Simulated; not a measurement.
# Work function of Cr(111): what the settings cost and change, part 2 of 2

How thick a slab and how much vacuum does the work function of Cr(111) need?

Plane-wave DFT, PBE, built-in PAW.

So far, work function, upper face (eV): step 2 (slab, setting 1 layer) 4.20; step 7 (slab, 6 atoms) 3.90; step 8 (slab, 8 atoms) 3.88; step 9 (run, 10 atoms) 3.91; step 10 (run, 13 atoms) 3.85.

## Step 11: Slab, 11 atoms

System of this step: Cr(111). The cell holds 11 atoms: 11 Cr. Its edges and angles: a = 4.073 Å, b = 4.073 Å, c = 18.314 Å, α = 90.0°, β = 90.0°, γ = 60.0°. Vacuum lies along c.

input.yaml reads:

```yaml
crystal:
  lattice:
    - [4.0729350596, 0.0, 0.0]
    - [2.0364675298, 3.5272652296, 0.0]
    - [0.0, 0.0, 18.3138438763]
  atoms:
    - { symbol: Cr, position: [0.6666666667, 0.6666666667, 0.2730175071] }
    - { symbol: Cr, position: [0.0, 0.0, 0.3184140057] }
    - { symbol: Cr, position: [0.3333333333, 0.3333333333, 0.3638105042] }
    - { symbol: Cr, position: [0.6666666667, 0.6666666667, 0.4092070028] }
    - { symbol: Cr, position: [0.0, 0.0, 0.4546035014] }
    - { symbol: Cr, position: [0.3333333333, 0.3333333333, 0.5] }
    - { symbol: Cr, position: [0.6666666667, 0.6666666667, 0.5453964986] }
    - { symbol: Cr, position: [0.0, 0.0, 0.5907929972] }
    - { symbol: Cr, position: [0.3333333333, 0.3333333333, 0.6361894958] }
    - { symbol: Cr, position: [0.6666666667, 0.6666666667, 0.6815859943] }
    - { symbol: Cr, position: [0.0, 0.0, 0.7269824929] }
kpoints:
  mp_grid: { grid: [12, 12, 1] }
hamiltonian:
  xc: pbe
scf:
  occupations: { method: fermi_dirac, width: 0.1 }
  convergence: { dr2_threshold: 1.0e-09 }
efield:
  axis: 3
  dipole_correction: true
  ramp_position: 0.97
  ramp_width: 0.06
output:
  write_potential: true
  write_density: true
  volumetric_format: npy
```

Launch:

```sh
$ dft run input.yaml --threads 2 --pin off --max-ram 3072MiB --backend cpu --events-out ev --progress --plain --runs-dir out
```

It took 1.9 min on 2 threads of Arm Neoverse N1, shared host; peak memory 0.86 GiB.

The work function is 3.858 eV. The program marks this work function as in doubt.

## Step 12: Run, 11 atoms

The cell differs from the one that the last finished run ended in (c 18.314 → 22.314 Å).

input.yaml, the sections that differ from step 11:

```yaml
crystal:
  lattice:
    - [4.0729350596, 0.0, 0.0]
    - [2.0364675298, 3.5272652296, 0.0]
    - [0.0, 0.0, 22.3138438763]
  atoms:
    - { symbol: Cr, position: [0.6666666667, 0.6666666667, 0.3137065957] }
    - { symbol: Cr, position: [0.0, 0.0, 0.3509652766] }
    - { symbol: Cr, position: [0.3333333333, 0.3333333333, 0.3882239574] }
    - { symbol: Cr, position: [0.6666666667, 0.6666666667, 0.4254826383] }
    - { symbol: Cr, position: [0.0, 0.0, 0.4627413191] }
    - { symbol: Cr, position: [0.3333333333, 0.3333333333, 0.5] }
    - { symbol: Cr, position: [0.6666666667, 0.6666666667, 0.5372586809] }
    - { symbol: Cr, position: [0.0, 0.0, 0.5745173617] }
    - { symbol: Cr, position: [0.3333333333, 0.3333333333, 0.6117760426] }
    - { symbol: Cr, position: [0.6666666667, 0.6666666667, 0.6490347234] }
    - { symbol: Cr, position: [0.0, 0.0, 0.6862934043] }
# kpoints, hamiltonian, scf, efield, output: as in step 11
```

It took 2.1 min on 2 threads; peak memory 0.98 GiB.

The work function is 3.864 eV, +0.007 eV from the run “11 layer, 10 Å of vacuum”, at 1.2 times its CPU time.

## Step 13: Run, 11 atoms (run 2)

The cell differs from the one that the last finished run ended in (c 22.314 → 34.314 Å).

input.yaml, the sections that differ from step 12:

```yaml
crystal:
  lattice:
    - [4.0729350596, 0.0, 0.0]
    - [2.0364675298, 3.5272652296, 0.0]
    - [0.0, 0.0, 34.3138438763]
  atoms:
    - { symbol: Cr, position: [0.6666666667, 0.6666666667, 0.3788558358] }
    - { symbol: Cr, position: [0.0, 0.0, 0.4030846686] }
    - { symbol: Cr, position: [0.3333333333, 0.3333333333, 0.4273135015] }
    - { symbol: Cr, position: [0.6666666667, 0.6666666667, 0.4515423343] }
    - { symbol: Cr, position: [0.0, 0.0, 0.4757711672] }
    - { symbol: Cr, position: [0.3333333333, 0.3333333333, 0.5] }
    - { symbol: Cr, position: [0.6666666667, 0.6666666667, 0.5242288328] }
    - { symbol: Cr, position: [0.0, 0.0, 0.5484576657] }
    - { symbol: Cr, position: [0.3333333333, 0.3333333333, 0.5726864985] }
    - { symbol: Cr, position: [0.6666666667, 0.6666666667, 0.5969153314] }
    - { symbol: Cr, position: [0.0, 0.0, 0.6211441642] }
# kpoints, hamiltonian, scf, efield, output: as in step 12
```

It took 3.1 min on 2 threads; peak memory 1.4 GiB; 5.5 min of CPU time.

The work function is 3.864 eV, +0.000 eV from the run “11 layer, 14 Å of vacuum”, at 1.5 times its CPU time.

## Step 14: Side by side

Times are for 2 threads of Arm Neoverse N1, shared host. The series side by side:

| no. | setting | work function, upper face (eV) | time | memory (GiB) |
| --- | --- | --- | --- | --- |
| 1 | 1 layer | 4.197 | 15 s | 0.41 |
| 2 | 3 layers | 3.769 | 34 s | 0.49 |
| 3 | 4 layers | 4.124 | 45 s | 0.54 |
| 4 | 6 layers | 3.904 | 99 s | 0.66 |
| 5 | 8 layers | 3.880 | 2.1 min | 0.86 |
| 6 | 10 layers | 3.909 | 2.8 min | 1.0 |
| 7 | 13 layers | 3.853 | 3.7 min | 1.3 |
| 8 | 11 layer, 10 Å of vacuum | 3.858 | 1.9 min | 0.86 |
| 9 | 11 layer, 14 Å of vacuum | 3.864 | 2.1 min | 0.98 |
| 10 | 11 layer, 26 Å of vacuum | 3.864 | 3.1 min | 1.4 |

## Step 15: Varying the input

System of this step: Cr(111) monolayer. The cell holds 1 atom: 1 Cr. Its edges and angles: a = 4.073 Å, b = 4.073 Å, c = 18.000 Å, α = 90.0°, β = 90.0°, γ = 60.0°. Vacuum lies along c.

An input spoilt on purpose, to show how the run answers: it repeats the earlier run “1 layer” with crystal.atoms[0].spin to 2.0, and scf.max_iter set to 75; its output block differs too.

input.yaml, the sections that differ from step 13:

```yaml
crystal:
  lattice:
    - [4.0729350596, 0.0, 0.0]
    - [2.0364675298, 3.5272652296, 0.0]
    - [0.0, 0.0, 18.0]
  atoms:
    - { symbol: Cr, position: [0.6666666667, 0.6666666667, 0.5], spin: 2.0 }
scf:
  occupations: { method: fermi_dirac, width: 0.1 }
  convergence: { dr2_threshold: 1.0e-09 }
  max_iter: 75
# kpoints, hamiltonian, efield, output: as in step 13
```

Run time: 0.04 s. Hardware: 2 threads; peak memory 0.07 GiB.

The input was rejected at the start.

The program's message: “Error: inconsistent input (magnetization.spin_polarized): false but per-atom `spin:`, `per_species`, `initial_magnetization`, `magnetic_field`, or `spin_locking` is set”

The fault put into the input: a moment without spin polarisation.

## Step 16: Results

| Item | Value |
| --- | --- |
| work function, 1 layer | 4.197 eV |
| work function, 3 layers | 3.769 eV |
| work function, 6 layers | 3.904 eV |
| work function, 13 layers | 3.853 eV |

**Reading.** The thickest slab gives 3.85 eV, and the settings tried spread the value from 3.77 to 4.20 eV. The 13- and 10-layer slabs differ by 0.05 eV or more, so the series is not shown to have settled. Going from 10 to 26 Å of vacuum moves it by 0.007 eV. The program marks the value as in doubt in “11 layer, 10 Å of vacuum”. The ladder's slabs use the tabulated experimental lattice constant (two decimals; a low-temperature value for the alkali metals). This open face is not relaxed here, and relaxation moves such faces by up to a few tenths of an eV. The main runs have no spin polarisation; a magnetic state could lie lower and would change these results. In 1 run of the series (11 layer, 10 Å of vacuum) the program warns that electrons reach the sawtooth's ramp, which makes dipole and work function less sure.

[Logs are printed without paths, hosts, clocks, repeated set-up lines and the standing remarks that a program may print on its own settings, such as how far it seeks lower states.]

[Hosts, paths, dates, database ids (printed as entryN), source tags and the programs' standing remarks are cut or masked in the printed files.]

[Maps of the electrostatic potential energy from the program leave out the sawtooth potential of an applied field or a dipole correction, so their vacuum need not be flat; planar profiles and work functions include it.]
